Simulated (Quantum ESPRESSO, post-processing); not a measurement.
# RhAl(110), 4 layers against a metal electrode: a series in the charge of the slab, part 4 of 4

What law, if any, do the results for RhAl(110), 4 layers against a metal electrode follow against the charge of the slab?

Quantum ESPRESSO 7.5; plane-wave DFT, PBE, GBRV ultrasoft pseudopotentials.

So far. Step 5 (SCF with pw.x, 1 ×10¹³ e/cm²): Inside the slab this potential holds the local part of the pseudopotentials, which can be repulsive at the nuclei; only its value in the vacuum has a meaning of its own. Step 6 (Ground state, -1.5 ×10¹³ e/cm²): Inside the slab this potential holds the local part of the pseudopotentials, which can be repulsive at the nuclei; only its value in the vacuum has a meaning of its own.

The structure was built from a prototype and need not be the compound's stable phase.

## (7) Self-consistent run, -3 ×10¹³ e/cm²

m0.esm.in

```
&control
  prefix = 'm0.esm'
  outdir = './out'
  pseudo_dir = './pseudo'
  calculation = 'scf'
  tprnfor = .true.
/
&system
  ibrav = 0
  nat = 8
  ntyp = 2
  ecutwfc = 40
  ecutrho = 200
  occupations = 'smearing'
  smearing = 'mv'
  degauss = 0.02
  assume_isolated = 'esm'
  esm_bc = 'bc3'
  tot_charge = -0.03818
/
&electrons
  conv_thr = 1e-08
  mixing_beta = 0.25
  electron_maxstep = 160
  mixing_mode = 'local-TF'
  mixing_ndim = 12
  startingpot = 'file'
/
ATOMIC_SPECIES
  Rh  102.9055  rh_pbe_v1.4.uspp.F.UPF
  Al  26.9815  al_pbe_v1.uspp.F.UPF
CELL_PARAMETERS angstrom
  3.00226241900000 0.00000000000000 0.00000000000000
  0.00000000000000 4.24582035900000 0.00000000000000
  0.00000000000000 0.00000000000000 21.37997237624401
ATOMIC_POSITIONS crystal
  Rh  0.000000000000 0.000000000000 -0.074913521224
  Al  0.500000000000 0.500000000000 -0.081156911524
  Rh  0.000000000000 0.500000000000 0.022152863376
  Al  0.500000000000 0.000000000000 0.019651395476
  Rh  0.000000000000 0.000000000000 0.118165372176
  Al  0.500000000000 0.500000000000 0.120666840076
  Rh  0.000000000000 0.500000000000 0.215231756776
  Al  0.500000000000 0.000000000000 0.221475147076
K_POINTS automatic
  10 8 1 0 0 0
```

Launch:

```console
$ cp -r out/m1.esm.save out/m0.esm.save
$ OMP_NUM_THREADS=1 mpirun -n 4 pw.x -nk 4 -in m0.esm.in > m0.esm.out
```

Log:

```text
[banner, memory and clock lines left out]
Program PWSCF v.7.5 starts
[...]
Message from routine setup:
[...]
number of electrons       =        72.04
     number of Kohn-Sham states=           43
     kinetic-energy cutoff     =      40.0000  Ry
     charge density cutoff     =     200.0000  Ry
[...]
number of k points=    30  Marzari-Vanderbilt smearing, width (Ry)=  0.0200
[...]
Dense  grid:    87825 G-vectors     FFT dimensions: (  25,  40, 192)
[...]
The initial density is read from file :
[...]
negative rho (up, down):  2.242E-01 0.000E+00
     Starting wfcs are   64 randomized atomic wfcs
[...]
negative rho (up, down):  2.247E-01 0.000E+00
[...]
estimated scf accuracy    <       0.63838528 Ry
[...]
negative rho (up, down):  2.276E-01 0.000E+00
[...]
estimated scf accuracy    <       0.30068729 Ry
[...]
negative rho (up, down):  2.270E-01 0.000E+00
[...]
estimated scf accuracy    <       0.02509067 Ry
[...]
negative rho (up, down):  2.284E-01 0.000E+00
[...]
estimated scf accuracy    <       0.03101082 Ry
[...]
negative rho (up, down):  2.279E-01 0.000E+00
[...]
estimated scf accuracy    <       0.00794551 Ry
[...]
negative rho (up, down):  2.273E-01 0.000E+00
[...]
estimated scf accuracy    <       0.00732077 Ry
[...]
negative rho (up, down):  2.269E-01 0.000E+00
[...]
estimated scf accuracy    <       0.00057999 Ry
[...]
negative rho (up, down):  2.268E-01 0.000E+00
[...]
estimated scf accuracy    <       0.00136435 Ry
[...]
negative rho (up, down):  2.261E-01 0.000E+00
[...]
estimated scf accuracy    <       0.00086773 Ry
[...]
negative rho (up, down):  2.257E-01 0.000E+00
[...]
estimated scf accuracy    <       0.00006839 Ry
[...]
negative rho (up, down):  2.257E-01 0.000E+00
[...]
estimated scf accuracy    <       0.00004734 Ry
[...]
negative rho (up, down):  2.249E-01 0.000E+00
[...]
estimated scf accuracy    <       0.00004497 Ry
[...]
negative rho (up, down):  2.248E-01 0.000E+00
[...]
estimated scf accuracy    <       0.00005156 Ry
[...]
negative rho (up, down):  2.245E-01 0.000E+00
[...]
estimated scf accuracy    <       0.00000678 Ry
[...]
negative rho (up, down):  2.244E-01 0.000E+00
[...]
estimated scf accuracy    <       0.00001346 Ry
[...]
negative rho (up, down):  2.243E-01 0.000E+00
[...]
estimated scf accuracy    <       0.00000838 Ry
[...]
negative rho (up, down):  2.242E-01 0.000E+00
[...]
estimated scf accuracy    <       0.00000742 Ry
[...]
negative rho (up, down):  2.242E-01 0.000E+00
[...]
estimated scf accuracy    <       0.00000155 Ry
[...]
negative rho (up, down):  2.242E-01 0.000E+00
[...]
estimated scf accuracy    <       0.00000111 Ry
[...]
negative rho (up, down):  2.242E-01 0.000E+00
[...]
estimated scf accuracy    <       0.00000083 Ry
[...]
negative rho (up, down):  2.242E-01 0.000E+00
[...]
estimated scf accuracy    <       0.00000012 Ry
[...]
negative rho (up, down):  2.242E-01 0.000E+00
[...]
estimated scf accuracy    <       0.00000088 Ry
[...]
negative rho (up, down):  2.242E-01 0.000E+00
[...]
estimated scf accuracy    <       0.00000088 Ry
[...]
negative rho (up, down):  2.242E-01 0.000E+00
[...]
estimated scf accuracy    <       0.00000084 Ry
[...]
negative rho (up, down):  2.242E-01 0.000E+00
[...]
estimated scf accuracy    <       0.00000055 Ry
[...]
negative rho (up, down):  2.242E-01 0.000E+00
[...]
estimated scf accuracy    <       0.00000010 Ry
[...]
negative rho (up, down):  2.242E-01 0.000E+00
[...]
estimated scf accuracy    <       0.00000021 Ry
[...]
negative rho (up, down):  2.242E-01 0.000E+00
[...]
estimated scf accuracy    <       0.00000017 Ry
[...]
negative rho (up, down):  2.242E-01 0.000E+00
[...]
estimated scf accuracy    <       0.00000006 Ry
[...]
negative rho (up, down):  2.242E-01 0.000E+00
[...]
estimated scf accuracy    <       0.00000004 Ry
[...]
negative rho (up, down):  2.242E-01 0.000E+00
[...]
estimated scf accuracy    <       0.00000003 Ry
[...]
negative rho (up, down):  2.242E-01 0.000E+00
[...]
estimated scf accuracy    <       0.00000002 Ry
[...]
negative rho (up, down):  2.242E-01 0.000E+00
[...]
estimated scf accuracy    <       0.00000002 Ry
[...]
negative rho (up, down):  2.242E-01 0.000E+00
[...]
the Fermi energy is    -2.5427 ev
!    total energy              =    -712.06336730 Ry
     estimated scf accuracy    <          7.3E-09 Ry
     smearing contrib. (-TS)   =       0.00031335 Ry
     internal energy E=F+TS    =    -712.06368065 Ry
[...]
one-electron contribution =  -42556.41647965 Ry
     hartree contribution      =   21282.82931038 Ry
     xc contribution           =    -137.37835424 Ry
     ewald contribution        =   20698.90184286 Ry
     convergence has been achieved in  34 iterations
     negative rho (up, down):  2.242E-01 0.000E+00
[...]
Total force =     0.001047     Total SCF correction =     0.000632
[...]
```

Wall time 3.4 min (4 MPI ranks of Intel Xeon Platinum 8375C at 2.90GHz (Ice Lake), shared host); peak memory 1 GiB; 14 min of CPU time.

Read from the output:

- Fermi energy: -2.543 eV
- vacuum line at the lower end of the cell, over the Fermi level: 4.806 eV
- slope of the potential above: -0.5418 eV/Å
- vacuum line at the upper end of the cell, over the Fermi level: 2.543 eV

Inside the slab this potential holds the local part of the pseudopotentials, which can be repulsive at the nuclei; only its value in the vacuum has a meaning of its own.

## (8) The series side by side

The series in one table:

```
the charge of the slab (positive: electrons removed)  electrode's level over the Fermi level (eV)  far face's level over the Fermi level (eV)  field in the gap (eV/Å)
                                      -3 ×10¹³ e/cm²                                        2.543                                       4.806                  -0.5418
                                    -1.5 ×10¹³ e/cm²                                        3.665                                       4.807                  -0.2709
                                       0 ×10¹³ e/cm²                                        4.808                                       4.808                0.0001764
                                       1 ×10¹³ e/cm²                                         5.58                                       4.808                   0.1809
                                       2 ×10¹³ e/cm²                                        6.358                                       4.808                   0.3617
                                       3 ×10¹³ e/cm²                                        7.141                                       4.808                   0.5424
                                     4.5 ×10¹³ e/cm²                                        8.327                                       4.807                   0.8137
                                       6 ×10¹³ e/cm²                                        9.524                                       4.812                    1.085
                                       7 ×10¹³ e/cm²                                        10.33                                       4.809                    1.266
                                       8 ×10¹³ e/cm²                                        11.13                                       4.813                    1.446
```

## (9) A check by hand

Last interval: C = Δσ/ΔV = 0.00100 e/Å² / 0.807 V × 1602 = 1.98 µF/cm².

## (10) Outcome

| Property | Result |
| --- | --- |
| mean capacitance at positive charge | 2.02 μF/cm² |
| effective gap ε₀/C | 4.37 Å |
| top atoms to electrode | 5.95 Å |

**Reading.** The series holds 10 members; mean capacitance at positive charge: 2.02 μF/cm²; effective gap ε₀/C: 4.37 Å; top atoms to electrode: 5.95 Å (PBE, GBRV ultrasoft). Interval by interval C lies between 1.98 and 2.14 µF/cm². The far face's level moves by 0.01 eV over the series: the slab screens like a metal, and averaged over the positive charges the image plane lies 1.58 Å above the top atoms. Vacuum fills the gap; ions don't answer the charge; added electrons can spill towards the electrode at the most negative charges.

[Logs are printed without paths, hosts, clocks, repeated set-up lines and the standing remarks that a program may print on its own settings, such as how far it seeks lower states.]

[Hosts, paths, dates, database ids (printed as entryN), source tags and the programs' standing remarks are cut or masked in the printed files.]

[Maps of the electrostatic potential energy from the unnamed code leave out the sawtooth potential of an applied field or a dipole correction, so their vacuum need not be flat; planar profiles and work functions include it.]
